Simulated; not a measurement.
# C on Rh(111): change of the work function, part 2 of 4

How does C on the fcc site change the work function of Rh(111) as the layer fills?

Plane-wave DFT, PBE, built-in PAW.

So far, work function, upper face (eV): step 2 (the clean slab) 5.17.

**3. Adsorbate added, k-mesh 4×4×1, coverage 0.111 ML**

System of this step: Rh36C (C/Rh(111)). The cell holds 37 atoms: 36 Rh and 1 C. Its edges and angles: a = 8.061 Å, b = 8.061 Å, c = 26.197 Å, α = 90.0°, β = 90.0°, γ = 60.0°. Vacuum lies along c.

The clean slab as it ended is repeated in the plane and the adsorbate is set on one face; the cell's size fixes the coverage, and the k-mesh shrinks with it to keep the sampling density about even. Adsorbate and upper layers relax, since the dipole depends on the height.

input.yaml reads:

```yaml
crystal:
  lattice:
    - [8.0610173054, -1.0e-10, 0.0]
    - [4.0305086528, 6.9810457668, 0.0]
    - [0.0, 0.0, 26.1971263666]
  atoms:
    - { symbol: Rh, position: [0.0, 0.0, 0.3435491311] }
    - { symbol: Rh, position: [0.1111111111, 0.1111111111, 0.4272961418] }
    - { symbol: Rh, position: [0.2222222222, 0.2222222222, 0.5108990912] }
    - { symbol: Rh, position: [0.0, 0.0, 0.5944854506] }
    - { symbol: Rh, position: [0.0, 0.3333333333, 0.3435491311] }
    - { symbol: Rh, position: [0.1111111111, 0.4444444444, 0.4272961418] }
    - { symbol: Rh, position: [0.2222222222, 0.5555555556, 0.5108990912] }
    - { symbol: Rh, position: [0.0, 0.3333333333, 0.5944854506] }
    - { symbol: Rh, position: [0.0, 0.6666666667, 0.3435491311] }
    - { symbol: Rh, position: [0.1111111111, 0.7777777778, 0.4272961418] }
    - { symbol: Rh, position: [0.2222222222, 0.8888888889, 0.5108990912] }
    - { symbol: Rh, position: [0.0, 0.6666666667, 0.5944854506] }
    - { symbol: Rh, position: [0.3333333333, 0.0, 0.3435491311] }
    - { symbol: Rh, position: [0.4444444444, 0.1111111111, 0.4272961418] }
    - { symbol: Rh, position: [0.5555555556, 0.2222222222, 0.5108990912] }
    - { symbol: Rh, position: [0.3333333333, 0.0, 0.5944854506] }
    - { symbol: Rh, position: [0.3333333333, 0.3333333333, 0.3435491311] }
    - { symbol: Rh, position: [0.4444444444, 0.4444444444, 0.4272961418] }
    - { symbol: Rh, position: [0.5555555556, 0.5555555556, 0.5108990912] }
    - { symbol: Rh, position: [0.3333333333, 0.3333333333, 0.5944854506] }
    - { symbol: Rh, position: [0.3333333333, 0.6666666667, 0.3435491311] }
    - { symbol: Rh, position: [0.4444444444, 0.7777777778, 0.4272961418] }
    - { symbol: Rh, position: [0.5555555556, 0.8888888889, 0.5108990912] }
    - { symbol: Rh, position: [0.3333333333, 0.6666666667, 0.5944854506] }
    - { symbol: Rh, position: [0.6666666667, 0.0, 0.3435491311] }
    - { symbol: Rh, position: [0.7777777778, 0.1111111111, 0.4272961418] }
    - { symbol: Rh, position: [0.8888888889, 0.2222222222, 0.5108990912] }
    - { symbol: Rh, position: [0.6666666667, 0.0, 0.5944854506] }
    - { symbol: Rh, position: [0.6666666667, 0.3333333333, 0.3435491311] }
    - { symbol: Rh, position: [0.7777777778, 0.4444444444, 0.4272961418] }
    - { symbol: Rh, position: [0.8888888889, 0.5555555556, 0.5108990912] }
    - { symbol: Rh, position: [0.6666666667, 0.3333333333, 0.5944854506] }
    - { symbol: Rh, position: [0.6666666667, 0.6666666667, 0.3435491311] }
    - { symbol: Rh, position: [0.7777777778, 0.7777777778, 0.4272961418] }
    - { symbol: Rh, position: [0.8888888889, 0.8888888889, 0.5108990912] }
    - { symbol: Rh, position: [0.6666666667, 0.6666666667, 0.5944854506] }
    - { symbol: C, position: [0.1111111111, 0.1111111111, 0.6564508689] }
kpoints:
  mp_grid: { grid: [4, 4, 1] }
hamiltonian:
  xc: pbe
scf:
  occupations: { method: fermi_dirac, width: 0.1 }
  convergence: { dr2_threshold: 1.0e-08 }
efield:
  axis: 3
  dipole_correction: true
  ramp_position: 0.97
  ramp_width: 0.06
relax:
  f_tol: 0.02
  max_steps: 60
  constraints:
    - { sites: [0, 1, 4, 5, 8, 9, 12, 13, 16, 17, 20, 21, 24, 25, 28, 29, 32, 33] }
output:
  write_potential: true
  write_density: true
  volumetric_format: npy
```

Run with:

```
$ dft run input.yaml --threads 4 --pin off --max-ram 16384MiB --backend cpu --events-out ev --progress --plain --runs-dir out
```

Numbers of over 12 decimals in the logs are rounded to 6 here.

Output:

```text
[...]
Crystal: 37 atoms, lattice volume = 1474.226 Å³
Basis set: ecut = 420 eV, 28977 PW (Γ), exchange–correlation on 108×108×360 points (8 copies of the dense FFT grid, shifted against one another)
Bands: 370, of which v1, the nominal top of the filled ones, is band 308 counted from 1 (307 counted from 0)
Symmetry: 6 space group operations
[...]
k-points: 4 of 16 (time reversal used)
[...]
SCF iter   1: F=—  HF=-230738.965820 eV  |F-HF|=—  |Δ(HF+E_count)|=         —  Δρ=3.90e-3  dr2=2.19e-1  ethr=1.77e-3  p=-0.141 e·Å  D=-1.73e-2 V/Å  ΔV_dip=0.45 eV  dr2_dipole=1.86e-3  V_vac-E_F(+/−)=5.45/4.99 eV  ⟨swp⟩=7.5  Hψ=6359  notcnv=0  defer=34
[...]
SCF iter  10: F=-230738.973852 eV  HF=-230738.973852 eV  |F-HF|=6.17e-8  |Δ(HF+E_count)|=   4.69e-8  Δρ=4.40e-7  dr2=3.28e-9  ethr=1.62e-12  p=-0.141 e·Å  D=-1.73e-2 V/Å  ΔV_dip=0.45 eV  dr2_dipole=6.70e-12  V_vac-E_F(+/−)=5.61/5.16 eV  ⟨swp⟩=9.5  Hψ=10228  notcnv=0
SCF 1 converged in 10 iterations: F = -230738.973852 eV  dr2 = 3.28e-9
[...]
relax step   1: F+E_penalty+E_count = -230738.97385239 eV  Δ(F+E_penalty+E_count) = +0.000e0 eV  max|allowed force component| = 4.393e0 eV/Å  Δτ_max = 0.0000 Å  (10 SCF iters, accepted)
[...]
SCF iter  10: F=-230740.160369 eV  HF=-230740.160368 eV  |F-HF|=1.09e-7  |Δ(HF+E_count)|=   2.83e-7  Δρ=6.14e-7  dr2=8.58e-9  ethr=1.62e-12  p=-0.112 e·Å  D=-1.38e-2 V/Å  ΔV_dip=0.36 eV  dr2_dipole=3.61e-10  V_vac-E_F(+/−)=5.51/5.15 eV  ⟨swp⟩=8.0  Hψ=10702  notcnv=0
SCF 2 converged in 10 iterations: F = -230740.160369 eV  dr2 = 8.58e-9
[...]
relax step   2: F+E_penalty+E_count = -230740.16036852 eV  Δ(F+E_penalty+E_count) = -1.187e0 eV  max|allowed force component| = 2.968e0 eV/Å  Δτ_max = 0.1949 Å  (10 SCF iters, accepted)
SCF iter   1: F=—  HF=-230740.682102 eV  |F-HF|=—  |Δ(HF+E_count)|=         —  Δρ=5.78e-3  dr2=5.81e-1  ethr=1.39e-3  p=-0.112 e·Å  D=-1.38e-2 V/Å  ΔV_dip=0.36 eV  dr2_dipole=5.02e-2  V_vac-E_F(+/−)=5.51/5.15 eV  ⟨swp⟩=4.8  Hψ=3724  notcnv=0  defer=74
[...]
SCF iter  11: F=-230740.594416 eV  HF=-230740.594416 eV  |F-HF|=2.79e-8  |Δ(HF+E_count)|=   1.18e-7  Δρ=2.22e-7  dr2=1.06e-9  ethr=1.62e-12  p=-0.077 e·Å  D=-9.39e-3 V/Å  ΔV_dip=0.25 eV  dr2_dipole=1.26e-11  V_vac-E_F(+/−)=5.40/5.15 eV  ⟨swp⟩=8.0  Hψ=9295  notcnv=0
SCF 3 converged in 11 iterations: F = -230740.594416 eV  dr2 = 1.06e-9
[...]
relax step   3: F+E_penalty+E_count = -230740.59441566 eV  Δ(F+E_penalty+E_count) = -4.340e-1 eV  max|allowed force component| = 8.769e-1 eV/Å  Δτ_max = 0.1957 Å  (11 SCF iters, accepted)
[...]
relax step   4: F+E_penalty+E_count = -230740.67333870 eV  Δ(F+E_penalty+E_count) = -7.892e-2 eV  max|allowed force component| = 2.943e-1 eV/Å  Δτ_max = 0.0672 Å  (9 SCF iters, accepted)
[...]
relax step   5: F+E_penalty+E_count = -230740.68192371 eV  Δ(F+E_penalty+E_count) = -8.585e-3 eV  max|allowed force component| = 4.203e-2 eV/Å  Δτ_max = 0.0582 Å  (9 SCF iters, accepted)
SCF iter   1: F=—  HF=-230740.681069 eV  |F-HF|=—  |Δ(HF+E_count)|=         —  Δρ=3.30e-4  dr2=8.57e-4  ethr=1.59e-6  p=-0.062 e·Å  D=-7.58e-3 V/Å  ΔV_dip=0.20 eV  dr2_dipole=4.96e-5  V_vac-E_F(+/−)=5.36/5.16 eV  ⟨swp⟩=3.2  Hψ=2758  notcnv=0  defer=75
[...]
SCF iter   8: F=-230740.682394 eV  HF=-230740.682394 eV  |F-HF|=1.57e-8  |Δ(HF+E_count)|=   8.11e-8  Δρ=2.38e-7  dr2=9.45e-10  ethr=1.62e-12  p=-0.062 e·Å  D=-7.61e-3 V/Å  ΔV_dip=0.20 eV  dr2_dipole=1.43e-12  V_vac-E_F(+/−)=5.36/5.16 eV  ⟨swp⟩=9.0  Hψ=9660  notcnv=0
SCF 6 converged in 8 iterations: F = -230740.682394 eV  dr2 = 9.45e-10
relax step   6: F+E_penalty+E_count = -230740.68239365 eV  Δ(F+E_penalty+E_count) = -4.699e-4 eV  max|allowed force component| = 9.312e-3 eV/Å  Δτ_max = 0.0058 Å  (8 SCF iters, accepted)
NSCF: frozen V_eff on 4 k-points
[...]
SCF converged after 8 iterations
Free energy (F): -230740.682394 eV
[...]
Internal energy: -230738.758990 eV  (E = F + TS)
E sigma→0 (E₀):  -230739.720692 eV
Entropy (-TS):   -1.923403 eV (-51.984 meV/atom)
Fermi energy:    4.101626 eV
Dipole field:    D = -0.007612 V/Å  (p = -0.062016 e·Å, saw-weighted, corrected)
Work function:   Φ+ = 5.3585 eV   Φ− = 5.1591 eV
[...]
--- Forces (eV/Å), atoms counted from 1 ---
  atom   1  Rh     0.01511782     0.00872828     0.03459134
  atom   2  Rh     0.00000000     0.00000000     0.03137215
  atom   3  Rh    -0.00690110    -0.00398435     0.00437796
  atom   4  Rh     0.00199428     0.00115140    -0.00931211
  atom   5  Rh    -0.00000000    -0.01745656     0.03459134
  atom   6  Rh    -0.05208523    -0.00704211     0.00490293
  atom   7  Rh    -0.00211622     0.00122180     0.00225725
  atom   8  Rh    -0.00000000    -0.00230280    -0.00931211
  atom   9  Rh     0.04393705    -0.02536707     0.11181803
  atom  10  Rh    -0.01994397     0.04862818     0.00490293
  atom  11  Rh     0.00000000     0.00796870     0.00437796
  atom  12  Rh    -0.00020088     0.00011598    -0.00282600
  atom  13  Rh    -0.01511782     0.00872828     0.03459134
  atom  14  Rh    -0.03214126    -0.04158608     0.00490293
  atom  15  Rh    -0.00000000    -0.00244360     0.00225725
  atom  16  Rh    -0.00199428     0.00115140    -0.00931211
  atom  17  Rh     0.02082664     0.01202427    -0.01001199
  atom  18  Rh    -0.00000000     0.00000000    -0.03758495
  atom  19  Rh     0.00211622     0.00122180     0.00225725
  atom  20  Rh    -0.00113218    -0.00065366    -0.00351645
  atom  21  Rh    -0.00000000    -0.02404854    -0.01001199
  atom  22  Rh     0.01994397     0.04862818     0.00490293
  atom  23  Rh    -0.00496991     0.00286938     0.00593169
  atom  24  Rh     0.00000000     0.00130733    -0.00351645
  atom  25  Rh     0.00000000     0.05073413     0.11181803
  atom  26  Rh     0.03214126    -0.04158608     0.00490293
  atom  27  Rh     0.00690110    -0.00398435     0.00437796
  atom  28  Rh    -0.00000000    -0.00023195    -0.00282600
  atom  29  Rh    -0.02082664     0.01202427    -0.01001199
  atom  30  Rh     0.05208523    -0.00704211     0.00490293
  atom  31  Rh    -0.00000000    -0.00573876     0.00593169
  atom  32  Rh     0.00113218    -0.00065366    -0.00351645
  atom  33  Rh    -0.04393705    -0.02536707     0.11181803
  atom  34  Rh    -0.00000000    -0.00000000    -0.42953688
  atom  35  Rh     0.00496991     0.00286938     0.00593169
  atom  36  Rh     0.00020088     0.00011598    -0.00282600
  atom  37  C     -0.00000000     0.00000000     0.00640760
  max |Σ_I F_I| component: 4.66e-6 eV/Å
--- Band table (eV) ---
  k-point 0: bands = [... 304 lower, 3.9777, 3.9954, 4.0228, 4.0322, 4.0322, 4.0560, 4.0560, 4.0719, ... 58 higher]
  k-point 1: bands = [... 304 lower, 3.9763, 4.0275, 4.0730, 4.0814, 4.1160, 4.1723, 4.1809, 4.2096, ... 58 higher]
  k-point 2: bands = [... 304 lower, 3.9517, 4.0588, 4.0728, 4.1480, 4.2101, 4.2145, 4.2415, 4.2674, ... 58 higher]
  k-point 3: bands = [... 304 lower, 4.0061, 4.0780, 4.1032, 4.1762, 4.1939, 4.2307, 4.2526, 4.2829, ... 58 higher]
--- Relaxed structure (6 steps of the walk, 6 accepted, 0 SCFs on fresh bases) ---
  F+E_penalty+E_count = -230740.68239365 eV   max|allowed force component| = 9.312e-3 eV/Å
  atoms:
    - { symbol: Rh, position: [1.1111113280699722e-11, 1.1111113280699722e-11, 0.3435491311] }
    - { symbol: Rh, position: [0.111111, 0.111111, 0.4272961418] }
    - { symbol: Rh, position: [0.221772, 0.221772, 0.510930] }
    - { symbol: Rh, position: [-0.00479835, -0.00479835, 0.599705] }
    - { symbol: Rh, position: [1.1111084274872951e-11, 0.333333, 0.3435491311] }
    - { symbol: Rh, position: [0.111111, 0.444444, 0.4272961418] }
    - { symbol: Rh, position: [0.221340, 0.555997, 0.510645] }
    - { symbol: Rh, position: [-0.00479835, 0.342930, 0.599705] }
    - { symbol: Rh, position: [-2.2222279572048365e-11, 0.666667, 0.3435491311] }
    - { symbol: Rh, position: [0.111111, 0.777778, 0.4272961418] }
    - { symbol: Rh, position: [0.221772, 0.889790, 0.510930] }
    - { symbol: Rh, position: [0.00121018, 0.666062, 0.594246] }
    - { symbol: Rh, position: [0.333333, 1.111111328069972e-11, 0.3435491311] }
    - { symbol: Rh, position: [0.444444, 0.111111, 0.4272961418] }
    - { symbol: Rh, position: [0.555997, 0.221340, 0.510645] }
    - { symbol: Rh, position: [0.342930, -0.00479835, 0.599705] }
    - { symbol: Rh, position: [0.333333, 0.333333, 0.3435491311] }
    - { symbol: Rh, position: [0.444444, 0.444444, 0.4272961418] }
    - { symbol: Rh, position: [0.555997, 0.555997, 0.510645] }
    - { symbol: Rh, position: [0.336326, 0.336326, 0.594196] }
    - { symbol: Rh, position: [0.333333, 0.666667, 0.3435491311] }
    - { symbol: Rh, position: [0.444444, 0.777778, 0.4272961418] }
    - { symbol: Rh, position: [0.555002, 0.889166, 0.511049] }
    - { symbol: Rh, position: [0.336326, 0.660682, 0.594196] }
    - { symbol: Rh, position: [0.666667, -2.2222204306928902e-11, 0.3435491311] }
    - { symbol: Rh, position: [0.777778, 0.111111, 0.4272961418] }
    - { symbol: Rh, position: [0.889790, 0.221772, 0.510930] }
    - { symbol: Rh, position: [0.666062, 0.00121018, 0.594246] }
    - { symbol: Rh, position: [0.666667, 0.333333, 0.3435491311] }
    - { symbol: Rh, position: [0.777778, 0.444444, 0.4272961418] }
    - { symbol: Rh, position: [0.889166, 0.555002, 0.511049] }
    - { symbol: Rh, position: [0.660682, 0.336326, 0.594196] }
    - { symbol: Rh, position: [0.666667, 0.666667, 0.3435491311] }
    - { symbol: Rh, position: [0.777778, 0.777778, 0.4272961418] }
    - { symbol: Rh, position: [0.889166, 0.889166, 0.511049] }
    - { symbol: Rh, position: [0.666062, 0.666062, 0.594246] }
    - { symbol: C, position: [0.111111, 0.111111, 0.636809] }
```

Elapsed: 12 min, on 4 threads of Arm Neoverse V1, shared host; peak memory 9.1 GiB.

The steps of the relaxation:

```
step  energy less that of the first step (eV)  largest force component (eV/Å)
   1                                   0.0000                          4.3926
   2                                  -1.1865                          2.9677
   3                                  -1.6206                          0.8769
   4                                  -1.6995                          0.2943
   5                                  -1.7081                          0.0420
   6                                  -1.7085                          0.0093
```

Forces are held to the 6 operations that the run works with; a distortion that breaks them can't arise in this run.

The atoms that moved most (Å):

```
atom      dx      dy      dz  length
 C37   0.000   0.000  -0.515   0.515
 Rh8   0.000   0.067   0.137   0.152
 Rh4  -0.058  -0.033   0.137   0.152
Rh16   0.058  -0.033   0.137   0.152
Rh32  -0.036   0.021  -0.008   0.042
Rh24   0.000  -0.042  -0.008   0.042
Rh20   0.036   0.021  -0.008   0.042
Rh28   0.000   0.008  -0.006   0.011
```

The relaxed structure:

```xyz
37
Lattice="8.0610 0.0000 0.0000 4.0305 6.9810 0.0000 0.0000 0.0000 26.1971" Properties=species:S:1:pos:R:3
Rh    0.0000    0.0000    9.0000
Rh    1.3435    0.7757   11.1939
Rh    2.6816    1.5482   13.3849
Rh   -0.0580   -0.0335   15.7105
Rh    1.3435    2.3270    9.0000
Rh    2.6870    3.1027   11.1939
Rh    4.0252    3.8814   13.3774
Rh    1.3435    2.3940   15.7105
Rh    2.6870    4.6540    9.0000
Rh    4.0305    5.4297   11.1939
Rh    5.3740    6.2117   13.3849
Rh    2.6943    4.6498   15.5675
Rh    2.6870    0.0000    9.0000
Rh    4.0305    0.7757   11.1939
Rh    5.3740    1.5452   13.3774
Rh    2.7450   -0.0335   15.7105
Rh    4.0305    2.3270    9.0000
Rh    5.3740    3.1027   11.1939
Rh    6.7229    3.8814   13.3774
Rh    4.0667    2.3479   15.5662
Rh    5.3740    4.6540    9.0000
Rh    6.7175    5.4297   11.1939
Rh    8.0577    6.2073   13.3880
Rh    5.3740    4.6123   15.5662
Rh    5.3740    0.0000    9.0000
Rh    6.7175    0.7757   11.1939
Rh    8.0665    1.5482   13.3849
Rh    5.3740    0.0084   15.5675
Rh    6.7175    2.3270    9.0000
Rh    8.0610    3.1027   11.1939
Rh    9.4045    3.8745   13.3880
Rh    6.6813    2.3479   15.5662
Rh    8.0610    4.6540    9.0000
Rh    9.4045    5.4297   11.1939
Rh   10.7514    6.2073   13.3880
Rh    8.0537    4.6498   15.5675
C     1.3435    0.7757   16.6826
```

This step gave:

| Quantity | Value |
| --- | --- |
| energy at zero smearing | -230739.7207 eV |
| work function, upper face | 5.359 eV |
| work function, lower face | 5.159 eV |
| dipole along the normal | -0.06202 e·Å |
| step between the vacuum levels | 0.1994 eV |

Running mean over 2.194 Å of the planar mean; the ramp of the sawtooth is left out. The electron's electrostatic potential energy less the Fermi level by z:

```
z (Å)  electron's electrostatic potential energy less the Fermi level (eV)
  3.5                                                                 5.16
  4.0                                                                 5.16
  4.5                                                                 5.16
  5.0                                                                 5.15
  5.5                                                                 5.14
  6.0                                                                 5.09
  6.5                                                                 4.90
  7.0                                                                 4.16
  7.5                                                                0.951
  8.0                                                                -5.58
  8.5                                                                -11.0
  9.0                                                                -12.7
  9.5                                                                -13.0
 10.0                                                                -13.1
 10.5                                                                -13.1
 11.0                                                                -13.2
 11.5                                                                -13.3
 12.0                                                                -13.3
 12.5                                                                -13.3
 13.0                                                                -13.3
 13.5                                                                -13.2
 14.0                                                                -12.9
 14.5                                                                -12.6
 15.0                                                                -12.7
 15.5                                                                -13.0
 16.0                                                                -12.3
 16.5                                                                -7.70
 17.0                                                               -0.922
 17.5                                                                 3.35
 18.0                                                                 4.77
 18.5                                                                 5.22
 19.0                                                                 5.33
 19.5                                                                 5.35
 20.0                                                                 5.36
 20.5                                                                 5.36
 21.0                                                                 5.36
 21.5                                                                 5.36
 22.0                                                                 5.36
 22.5                                                                 5.36
 23.0                                                                 5.36
```

The relaxation took 6 steps and lowered the energy by 1.7 eV; the largest force on the free atoms ends at 0.0093 eV/Å.

The covered face has 5.36 eV, +0.19 eV against the clean one; the bare back face has moved by -0.01 eV, a measure of how thin the slab is.

(Continued in part 3 of 4.)

[Logs are printed without paths, hosts, clocks, repeated set-up lines and the standing remarks that a program may print on its own settings, such as how far it seeks lower states.]

[Hosts, paths, dates, database ids (printed as entryN), source tags and the programs' standing remarks are cut or masked in the printed files.]

[Maps of the electrostatic potential energy from the program leave out the sawtooth potential of an applied field or a dipole correction, so their vacuum need not be flat; planar profiles and work functions include it.]
